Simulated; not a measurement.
## Simulated STM of Rh(110)-(2x1)-Na, longbridge site

What would an STM show on Rh(110)-(2x1)-Na, longbridge site at several biases?

Main program and level: unnamed code; plane-wave DFT, PBEsol, built-in PAW, in the first sound run; inputs show where later runs differ.

## (1) Set-up

The cell holds 11 atoms: 10 Rh and 1 Na. Cell: a = 3.800 Å, b = 5.374 Å, c = 24.875 Å, α = 90.0°, β = 90.0°, γ = 90.0°. Vacuum lies along c.

## (2) Relaxing the slab

The structure is relaxed first, because levels and dipoles at a surface follow the positions of the outer atoms.

Contents of input.yaml:

```yaml
crystal:
  lattice:
    - [3.8, 0.0, 0.0]
    - [0.0, 5.374011537, 0.0]
    - [0.0, 0.0, 24.8751824628]
  atoms:
    - { symbol: Rh, position: [0.0, 0.0, 0.3417060362] }
    - { symbol: Rh, position: [0.0, 0.5, 0.3417060362] }
    - { symbol: Rh, position: [0.5, 0.25, 0.3957158063] }
    - { symbol: Rh, position: [0.5, 0.75, 0.3957158063] }
    - { symbol: Rh, position: [0.0, 0.0, 0.4497255763] }
    - { symbol: Rh, position: [0.0, 0.5, 0.4497255763] }
    - { symbol: Rh, position: [0.5, 0.25, 0.5037353463] }
    - { symbol: Rh, position: [0.5, 0.75, 0.5037353463] }
    - { symbol: Rh, position: [0.0, 0.0, 0.5577451164] }
    - { symbol: Rh, position: [0.0, 0.5, 0.5577451164] }
    - { symbol: Na, position: [0.5, 0.0, 0.6582939638] }
kpoints:
  mp_grid: { grid: [7, 5, 1] }
hamiltonian:
  xc: pbesol
scf:
  occupations: { method: fermi_dirac, width: 0.1 }
  convergence: { dr2_threshold: 1.0e-08 }
efield:
  axis: 3
  dipole_correction: true
  ramp_position: 0.97
  ramp_width: 0.06
relax:
  f_tol: 0.015
  max_steps: 90
  constraints: [{ sites: [0, 1, 2, 3] }]
output:
  write_potential: true
  write_density: true
  volumetric_format: npy
```

Started as:

```bash
$ dft run input.yaml --threads 4 --pin off --max-ram 6144MiB --backend cpu --events-out ev --progress --plain --runs-dir out
```

Numbers of over 12 decimals in the logs are rounded to 6 here.

Log:

```text
Engine: dft, aarch64-unknown-linux-gnu
Pseudopotentials: kind: paw
Pseudopotential: Rh, paw, valence charge 17, recommended cutoff 420 eV (normal), Rh.paw
Pseudopotential: Na, paw, valence charge 9, recommended cutoff 420 eV (normal), Na.paw
Functional definition: PBEsol
  exchange = pbesol_x
  correlation = pbesol_c
Crystal: 11 atoms, lattice volume = 507.982 Å³
Basis set: ecut = 420 eV, 9843 PW (Γ), exchange–correlation on 54×72×360 points (8 copies of the dense FFT grid, shifted against one another)
Bands: 108, of which v1, the nominal top of the filled ones, is band 90 counted from 1 (89 counted from 0)
Symmetry: 4 space group operations
Space group: Pmm2 (ITA 25), of the structure as read, at distance tolerance 8.0e-5 Å
k-points: 12 of 35
Non-local potential: Rh, projectors of the file, l = 0: 3, l = 1: 2, l = 2: 2, l = 3: 1
Non-local potential: Na, projectors of the file, l = 0: 3, l = 1: 2, l = 2: 1
PAW form: soft (Blöchl's): semilocal exchange-correlation on the pseudo side does not see the compensation charge
PAW frozen core: Rh, regenerated for the run's functional, and the local potential with it (the file was generated under x = pbe(κ = 0.804, μ = 0.219515), c = pbe(β = 0.066725))
PAW frozen core: Na, regenerated for the run's functional, and the local potential with it (the file was generated under x = pbe(κ = 0.804, μ = 0.219515), c = pbe(β = 0.066725))
PAW one-centre angular grid: Rh, 590 points (default); XC on 64 Gauss nodes
PAW one-centre angular grid: Na, 110 points (default); XC on 64 Gauss nodes
Initial density: superposition of atomic densities (neutral atoms: chi_scale 0, normalization atom), corrected by the library's trained network
Initial wavefunctions: pseudopotential atomic-orbital guess
Functional: x = pbesol(κ = 0.804, μ = 0.123457), c = pbesol(β = 0.046)
SCF iter   1: F=—  HF=-64856.746952 eV  |F-HF|=—  |Δ(HF+E_count)|=         —  Δρ=9.75e-3  dr2=2.13e0  ethr=1.77e-3  p=0.265 e·Å  D=9.43e-2 V/Å  ΔV_dip=-2.35 eV  dr2_dipole=4.01e-1  V_vac-E_F(+/−)=2.06/4.41 eV  ⟨swp⟩=7.9  Hψ=5259  notcnv=0  defer=9
efield: sawtooth ramp at fractional position 0.9700 (set: `efield.ramp_position`, or a place that a band, a saddle search or an elastic batch's reference lends), width 0.0600; the density the first Hamiltonian is built on has a dipole p = 0.265 e·Å; the dipole correction subtracts the counter field D = 9.43e-2 V/Å, which shifts the + side's vacuum level by -2.35 eV against the − side's; the planar-averaged density in the ramp window peaks in size at 2.4e-5 e/Å³
preconditioner: auto → LDOS  [metal: Δε(μ)=0.027 eV  Ē_g=6.040 eV  σ=0.100 eV  W_gap=0.07  n_scr=110 (ndim 8)  ℏωp=16.2 eV  f_vac=0.617  D(μ)=19.13/eV (n_scr^D=158)  β→1.0]
SCF iter   2: F=—  HF=-64856.708971 eV  |F-HF|=—  |Δ(HF+E_count)|=   3.80e-2  Δρ=6.24e-3  dr2=1.53e-1  ethr=1.19e-3  p=0.282 e·Å  D=1.01e-1 V/Å  ΔV_dip=-2.50 eV  dr2_dipole=5.49e-3  V_vac-E_F(+/−)=2.28/4.78 eV  ⟨swp⟩=3.3  Hψ=2165  notcnv=0  defer=20
SCF iter   3: F=—  HF=-64856.681163 eV  |F-HF|=—  |Δ(HF+E_count)|=   2.78e-2  Δρ=1.60e-3  dr2=1.88e-2  ethr=8.57e-5  p=0.279 e·Å  D=9.94e-2 V/Å  ΔV_dip=-2.47 eV  dr2_dipole=1.14e-3  V_vac-E_F(+/−)=2.28/4.75 eV  ⟨swp⟩=2.6  Hψ=2431  notcnv=0  defer=20
SCF iter   4: F=—  HF=-64856.679239 eV  |F-HF|=—  |Δ(HF+E_count)|=   1.92e-3  Δρ=4.61e-4  dr2=2.27e-3  ethr=1.05e-5  p=0.281 e·Å  D=1.00e-1 V/Å  ΔV_dip=-2.49 eV  dr2_dipole=4.47e-5  V_vac-E_F(+/−)=2.29/4.78 eV  ⟨swp⟩=2.1  Hψ=1939  notcnv=0  defer=20
SCF iter   5: F=—  HF=-64856.679408 eV  |F-HF|=—  |Δ(HF+E_count)|=   1.70e-4  Δρ=2.16e-4  dr2=4.09e-4  ethr=1.27e-6  p=0.282 e·Å  D=1.01e-1 V/Å  ΔV_dip=-2.50 eV  dr2_dipole=1.18e-5  V_vac-E_F(+/−)=2.30/4.80 eV  ⟨swp⟩=2.1  Hψ=1784  notcnv=0  defer=20
SCF iter   6: F=—  HF=-64856.679555 eV  |F-HF|=—  |Δ(HF+E_count)|=   1.47e-4  Δρ=7.56e-5  dr2=8.06e-5  ethr=2.28e-7  p=0.283 e·Å  D=1.01e-1 V/Å  ΔV_dip=-2.51 eV  dr2_dipole=6.95e-6  V_vac-E_F(+/−)=2.30/4.81 eV  ⟨swp⟩=2.0  Hψ=1728  notcnv=0  defer=20
SCF iter   7: F=—  HF=-64856.679412 eV  |F-HF|=—  |Δ(HF+E_count)|=   1.43e-4  Δρ=2.19e-5  dr2=4.20e-6  ethr=4.50e-8  p=0.284 e·Å  D=1.01e-1 V/Å  ΔV_dip=-2.51 eV  dr2_dipole=8.95e-8  V_vac-E_F(+/−)=2.31/4.82 eV  ⟨swp⟩=1.8  Hψ=1422  notcnv=0  defer=20
SCF iter   8: F=—  HF=-64856.678908 eV  |F-HF|=—  |Δ(HF+E_count)|=   5.05e-4  Δρ=7.55e-6  dr2=7.51e-7  ethr=2.35e-9  p=0.284 e·Å  D=1.01e-1 V/Å  ΔV_dip=-2.51 eV  dr2_dipole=2.25e-9  V_vac-E_F(+/−)=2.31/4.82 eV  ⟨swp⟩=2.3  Hψ=1975  notcnv=0  defer=18
SCF iter   9: F=—  HF=-64856.678908 eV  |F-HF|=—  |Δ(HF+E_count)|=   7.64e-7  Δρ=3.52e-6  dr2=1.07e-7  ethr=4.19e-10  p=0.284 e·Å  D=1.01e-1 V/Å  ΔV_dip=-2.52 eV  dr2_dipole=2.22e-8  V_vac-E_F(+/−)=2.31/4.82 eV  ⟨swp⟩=2.1  Hψ=1874  notcnv=0  defer=18
SCF iter  10: F=—  HF=-64856.678908 eV  |F-HF|=—  |Δ(HF+E_count)|=   3.47e-8  Δρ=1.14e-6  dr2=1.24e-8  ethr=5.96e-11  p=0.284 e·Å  D=1.01e-1 V/Å  ΔV_dip=-2.52 eV  dr2_dipole=4.70e-11  V_vac-E_F(+/−)=2.31/4.82 eV  ⟨swp⟩=2.0  Hψ=1842  notcnv=0  defer=18
SCF iter  11: F=-64856.678908 eV  HF=-64856.678908 eV  |F-HF|=4.24e-9  |Δ(HF+E_count)|=   1.63e-8  Δρ=4.31e-7  dr2=2.83e-9  ethr=5.59e-12  p=0.284 e·Å  D=1.01e-1 V/Å  ΔV_dip=-2.52 eV  dr2_dipole=3.61e-10  V_vac-E_F(+/−)=2.31/4.82 eV  ⟨swp⟩=9.0  Hψ=8609  notcnv=0
SCF 1 converged in 11 iterations: F = -64856.678908 eV  dr2 = 2.83e-9
  greatest PAW one-centre occupation: 1.000 electrons in one spin orbital (limit 2), on the Rh atom at site 5 (counted from 0), in its partial waves of l = 0
relax step   1: F+E_penalty+E_count = -64856.67890835 eV  Δ(F+E_penalty+E_count) = +0.000e0 eV  max|allowed force component| = 9.296e-1 eV/Å  Δτ_max = 0.0000 Å  (11 SCF iters, accepted)
Initial density: handed on by an earlier stage of this run
Initial wavefunctions: those handed on with the density
iter 1 solved again at ethr=1.28e-3 eV; its pass at ethr=3.10e-3 eV (dr2=2.29e0 eV) is discarded
SCF iter   1: F=—  HF=-64857.028295 eV  |F-HF|=—  |Δ(HF+E_count)|=         —  Δρ=1.10e-2  dr2=1.93e0  ethr=1.28e-3  p=0.284 e·Å  D=1.01e-1 V/Å  ΔV_dip=-2.52 eV  dr2_dipole=4.82e-1  V_vac-E_F(+/−)=2.29/4.80 eV  ⟨swp⟩=1.0  Hψ=4496  notcnv=0  defer=16
[...]
relax step   3: F+E_penalty+E_count = -64857.10624084 eV  Δ(F+E_penalty+E_count) = -1.411e-1 eV  max|allowed force component| = 5.097e-1 eV/Å  Δτ_max = 0.1959 Å  (10 SCF iters, accepted)
[...]
relax step   4: F+E_penalty+E_count = -64857.18369450 eV  Δ(F+E_penalty+E_count) = -7.745e-2 eV  max|allowed force component| = 2.020e-1 eV/Å  Δτ_max = 0.1970 Å  (11 SCF iters, accepted)
[...]
relax step   5: F+E_penalty+E_count = -64857.19857970 eV  Δ(F+E_penalty+E_count) = -1.489e-2 eV  max|allowed force component| = 8.482e-2 eV/Å  Δτ_max = 0.1723 Å  (11 SCF iters, accepted)
SCF iter   1: F=—  HF=-64857.201917 eV  |F-HF|=—  |Δ(HF+E_count)|=         —  Δρ=9.46e-4  dr2=1.37e-2  ethr=2.49e-5  p=0.271 e·Å  D=9.67e-2 V/Å  ΔV_dip=-2.40 eV  dr2_dipole=2.49e-3  V_vac-E_F(+/−)=2.29/4.70 eV  ⟨swp⟩=3.1  Hψ=2632  notcnv=0  defer=22
efield: sawtooth ramp at fractional position 0.9700 (set: `efield.ramp_position`, or a place that a band, a saddle search or an elastic batch's reference lends), width 0.0600; the density the first Hamiltonian is built on has a dipole p = 0.271 e·Å; the dipole correction subtracts the counter field D = 9.67e-2 V/Å, which shifts the + side's vacuum level by -2.40 eV against the − side's; the planar-averaged density in the ramp window peaks in size at 6.5e-6 e/Å³
preconditioner: auto → LDOS  [metal: Δε(μ)=0.015 eV  Ē_g=6.279 eV  σ=0.100 eV  W_gap=0.04  n_scr=110 (ndim 8)  ℏωp=16.2 eV  f_vac=0.633  D(μ)=18.64/eV (n_scr^D=158)  β→1.0]
SCF iter   2: F=—  HF=-64857.201439 eV  |F-HF|=—  |Δ(HF+E_count)|=   4.78e-4  Δρ=5.36e-4  dr2=1.49e-3  ethr=7.67e-6  p=0.272 e·Å  D=9.69e-2 V/Å  ΔV_dip=-2.41 eV  dr2_dipole=1.08e-4  V_vac-E_F(+/−)=2.30/4.71 eV  ⟨swp⟩=2.0  Hψ=2119  notcnv=0  defer=22
SCF iter   3: F=—  HF=-64857.201319 eV  |F-HF|=—  |Δ(HF+E_count)|=   1.20e-4  Δρ=1.66e-4  dr2=2.41e-4  ethr=8.32e-7  p=0.272 e·Å  D=9.70e-2 V/Å  ΔV_dip=-2.41 eV  dr2_dipole=2.37e-5  V_vac-E_F(+/−)=2.29/4.71 eV  ⟨swp⟩=2.8  Hψ=2174  notcnv=0  defer=22
SCF iter   4: F=—  HF=-64857.201321 eV  |F-HF|=—  |Δ(HF+E_count)|=   1.93e-6  Δρ=5.48e-5  dr2=3.51e-5  ethr=1.35e-7  p=0.273 e·Å  D=9.71e-2 V/Å  ΔV_dip=-2.42 eV  dr2_dipole=3.66e-6  V_vac-E_F(+/−)=2.29/4.71 eV  ⟨swp⟩=2.6  Hψ=2026  notcnv=0  defer=22
SCF iter   5: F=—  HF=-64857.201182 eV  |F-HF|=—  |Δ(HF+E_count)|=   1.39e-4  Δρ=1.95e-5  dr2=3.22e-6  ethr=1.96e-8  p=0.273 e·Å  D=9.72e-2 V/Å  ΔV_dip=-2.42 eV  dr2_dipole=3.08e-7  V_vac-E_F(+/−)=2.29/4.71 eV  ⟨swp⟩=2.1  Hψ=1826  notcnv=0  defer=22
SCF iter   6: F=—  HF=-64857.200704 eV  |F-HF|=—  |Δ(HF+E_count)|=   4.78e-4  Δρ=6.65e-6  dr2=5.40e-7  ethr=1.80e-9  p=0.273 e·Å  D=9.73e-2 V/Å  ΔV_dip=-2.42 eV  dr2_dipole=7.57e-8  V_vac-E_F(+/−)=2.29/4.71 eV  ⟨swp⟩=2.3  Hψ=1939  notcnv=0  defer=22
SCF iter   7: F=—  HF=-64857.200704 eV  |F-HF|=—  |Δ(HF+E_count)|=   2.17e-7  Δρ=2.57e-6  dr2=1.41e-7  ethr=3.02e-10  p=0.273 e·Å  D=9.74e-2 V/Å  ΔV_dip=-2.42 eV  dr2_dipole=1.25e-8  V_vac-E_F(+/−)=2.29/4.71 eV  ⟨swp⟩=2.1  Hψ=1903  notcnv=0  defer=22
SCF iter   8: F=—  HF=-64857.200704 eV  |F-HF|=—  |Δ(HF+E_count)|=   1.37e-7  Δρ=1.58e-6  dr2=3.45e-8  ethr=7.89e-11  p=0.273 e·Å  D=9.74e-2 V/Å  ΔV_dip=-2.42 eV  dr2_dipole=9.71e-9  V_vac-E_F(+/−)=2.29/4.71 eV  ⟨swp⟩=2.2  Hψ=1881  notcnv=0  defer=22
SCF iter   9: F=-64857.200704 eV  HF=-64857.200704 eV  |F-HF|=1.31e-8  |Δ(HF+E_count)|=   7.77e-9  Δρ=5.84e-7  dr2=2.66e-9  ethr=5.59e-12  p=0.273 e·Å  D=9.74e-2 V/Å  ΔV_dip=-2.42 eV  dr2_dipole=6.98e-10  V_vac-E_F(+/−)=2.29/4.71 eV  ⟨swp⟩=10.0  Hψ=9096  notcnv=0
SCF 6 converged in 9 iterations: F = -64857.200704 eV  dr2 = 2.66e-9
relax step   6: F+E_penalty+E_count = -64857.20070411 eV  Δ(F+E_penalty+E_count) = -2.124e-3 eV  max|allowed force component| = 6.788e-3 eV/Å  Δτ_max = 0.0426 Å  (9 SCF iters, accepted)
NSCF: frozen V_eff on 12 k-points
the band table was solved once a step of the walk had ended and its energy, with any forces and stress, was formed, with the checks that follow a solve (6630 applications of the Hamiltonian). They found nothing against the state; the energy, forces and stress were not computed again (output.eigenvalues in the input reference)
WARN: The output density's exchange-correlation potential varies sharply where the density is thin. Do not read a vacuum level from v_tot or v_xc, or from such a field of the output density. On a cell that repeats whose density bears no net charge and no dipole along the vacuum's axis use v_es (v_loc + v_h of the components); under efield.dipole_correction with no amplitude use v_es + v_field, which holds any externa [...]
SCF converged after 9 iterations
Free energy (F): -64857.200704 eV
Harris-Foulkes:  -64857.200704 eV  (|F-HF|=1.31e-8)
Internal energy: -64856.592240 eV  (E = F + TS)
E sigma→0 (E₀):  -64856.896472 eV
Entropy (-TS):   -0.608464 eV (-55.315 meV/atom)
Fermi energy:    3.789691 eV
Dipole field:    D = 0.097427 V/Å  (p = 0.273504 e·Å, saw-weighted, corrected)
Work function:   Φ+ = 2.2853 eV   Φ− = 4.7088 eV
Levels:          The Fermi level and band energies are counted from a zero that moves with the ramp; work functions are not
--- Per-component energies (eV) ---
  E_band       = -4178.702958
  E_kinetic    = 5845.674482
  E_local      = -316368.548139  (includes V_loc(G=0)·N_el)
  E_nonlocal   = 3692.360855
  E_hartree    = 154105.687153
  E_xc         = -2234.205374
  E_vxc        = -2815.448413  (∫ρ·V_xc dr)
  E_paw        = -35496.507450  (= ΣΔE_a)
  E_vpaw       = -2762.956826  (= ΣTr[D̂ρ^β])
  E_aug_tail   = 0.008223  (compensation charges beyond the density's cutoff)
  E_efield     = 0.013323  (sawtooth field / dipole correction)
  E_vefield    = 18.847897  (∫n·V_field dr)
  E_ewald      = 125596.107995
  E_core_change = 2.816691  (= ΣΔE_core)
  E_smearing   = -0.608464  (= −TS)
  E_closure    = -0.000000  (closes the sum)
  Σ components = -64857.200704   (vs F -64857.200704, Δ=0.00e0)
--- Forces (eV/Å), atoms counted from 1 ---
  atom   1  Rh    -0.00000000     0.00000000     0.83635674
  atom   2  Rh    -0.00000000     0.00000000     1.00677814
  atom   3  Rh    -0.00000000     0.02858486    -0.92671280
  atom   4  Rh     0.00000000    -0.02858486    -0.92671280
  atom   5  Rh    -0.00000000     0.00000000     0.00678772
  atom   6  Rh    -0.00000000     0.00000000    -0.00414882
  atom   7  Rh    -0.00000000    -0.00460995     0.00469516
  atom   8  Rh     0.00000000     0.00460995     0.00469516
  atom   9  Rh     0.00000000     0.00000000    -0.00243206
  atom  10  Rh    -0.00000000     0.00000000    -0.00012678
  atom  11  Na    -0.00000000     0.00000000     0.00078355
  max |Σ_I F_I| component: 3.68e-5 eV/Å
--- Band table (eV; the first three rows and the last of 12) ---
  k-point 0: bands = [... 86 lower, 3.6920, 3.7928, 3.8104, 3.8543, 4.1431, 4.3097, 4.3238, 4.3721, ... 14 higher]
  k-point 1: bands = [... 86 lower, 3.6303, 3.7113, 3.7407, 3.8479, 4.0201, 4.0393, 4.2181, 4.3267, ... 14 higher]
  k-point 2: bands = [... 86 lower, 3.3850, 3.4050, 3.4804, 3.6582, 3.7783, 3.8104, 3.9330, 4.0557, ... 14 higher]
  k-point 11: bands = [... 86 lower, 2.9873, 3.1034, 3.3832, 3.5619, 3.6353, 3.7097, 3.9596, 4.0489, ... 14 higher]
--- Relaxed structure (6 steps of the walk, 6 accepted, 0 SCFs on fresh bases) ---
  F+E_penalty+E_count = -64857.20070411 eV   max|allowed force component| = 6.788e-3 eV/Å
  atoms:
    - { symbol: Rh, position: [0.0, 0.0, 0.341706] }
    - { symbol: Rh, position: [0.0, 0.500000, 0.341706] }
    - { symbol: Rh, position: [0.5, 0.250000, 0.395716] }
    - { symbol: Rh, position: [0.5, 0.750000, 0.395716] }
    - { symbol: Rh, position: [0, 0, 0.444663] }
    - { symbol: Rh, position: [0, 0.500000, 0.446022] }
    - { symbol: Rh, position: [0.5, 0.252311, 0.504514] }
    - { symbol: Rh, position: [0.5, 0.747689, 0.504514] }
    - { symbol: Rh, position: [0, 0, 0.548415] }
    - { symbol: Rh, position: [0, 0.500000, 0.551709] }
    - { symbol: Na, position: [0.5, 0, 0.629364] }
```

Run time: 1.8 min. Hardware: 4 threads of Arm Neoverse V2, shared host; peak memory 1.6 GiB.

Step by step:

```csv
step,energy less that of the first step (eV),largest force component (eV/Å)
1,0.0000,0.9296
2,-0.2863,0.6692
3,-0.4273,0.5097
4,-0.5048,0.2020
5,-0.5197,0.0848
6,-0.5218,0.0068
```

The run keeps the 4 symmetry operations that it works with, so distortions that break them were not tested.

The atoms that moved most (Å):

```csv
atom,dx,dy,dz,length
Na11,0.000,0.000,-0.720,0.720
Rh9,0.000,0.000,-0.232,0.232
Rh10,0.000,0.000,-0.150,0.150
Rh5,0.000,0.000,-0.126,0.126
Rh6,0.000,0.000,-0.092,0.092
Rh7,0.000,0.012,0.019,0.023
Rh8,0.000,-0.012,0.019,0.023
```

Final coordinates:

```cif
data_structure
_symmetry_space_group_name_H-M 'P 1'
_symmetry_Int_Tables_number 1
_cell_length_a 3.8000
_cell_length_b 5.3740
_cell_length_c 24.8752
_cell_angle_alpha 90.000
_cell_angle_beta 90.000
_cell_angle_gamma 90.000
_cell_volume 507.98
loop_
_atom_site_label
_atom_site_type_symbol
_atom_site_fract_x
_atom_site_fract_y
_atom_site_fract_z
_atom_site_occupancy
Rh1 Rh 0.00000 0.00000 0.34171 1
Rh2 Rh 0.00000 0.50000 0.34171 1
Rh3 Rh 0.50000 0.25000 0.39572 1
Rh4 Rh 0.50000 0.75000 0.39572 1
Rh5 Rh 0.00000 0.00000 0.44466 1
Rh6 Rh 0.00000 0.50000 0.44602 1
Rh7 Rh 0.50000 0.25231 0.50451 1
Rh8 Rh 0.50000 0.74769 0.50451 1
Rh9 Rh 0.00000 0.00000 0.54841 1
Rh10 Rh 0.00000 0.50000 0.55171 1
Na11 Na 0.50000 0.00000 0.62936 1
```

This step gave:

| Item | Value |
| --- | --- |
| energy at zero smearing | -64856.8965 eV |
| work function, upper face | 2.285 eV |
| work function, lower face | 4.709 eV |
| dipole along the normal | 0.2735 e·Å |
| step between the vacuum levels | -2.424 eV |

The relaxation took 6 steps and lowered the energy by 0.52 eV; the largest force on the free atoms ends at 0.0068 eV/Å.

The work function of the upper face is 2.29 eV.

(Continued in part 2 of 3.)

[Logs are printed without paths, hosts, clocks, repeated set-up lines and the standing remarks that a program may print on its own settings, such as how far it seeks lower states.]

[Hosts, paths, dates, database ids (printed as entryN), source tags and the programs' standing remarks are cut or masked in the printed files.]
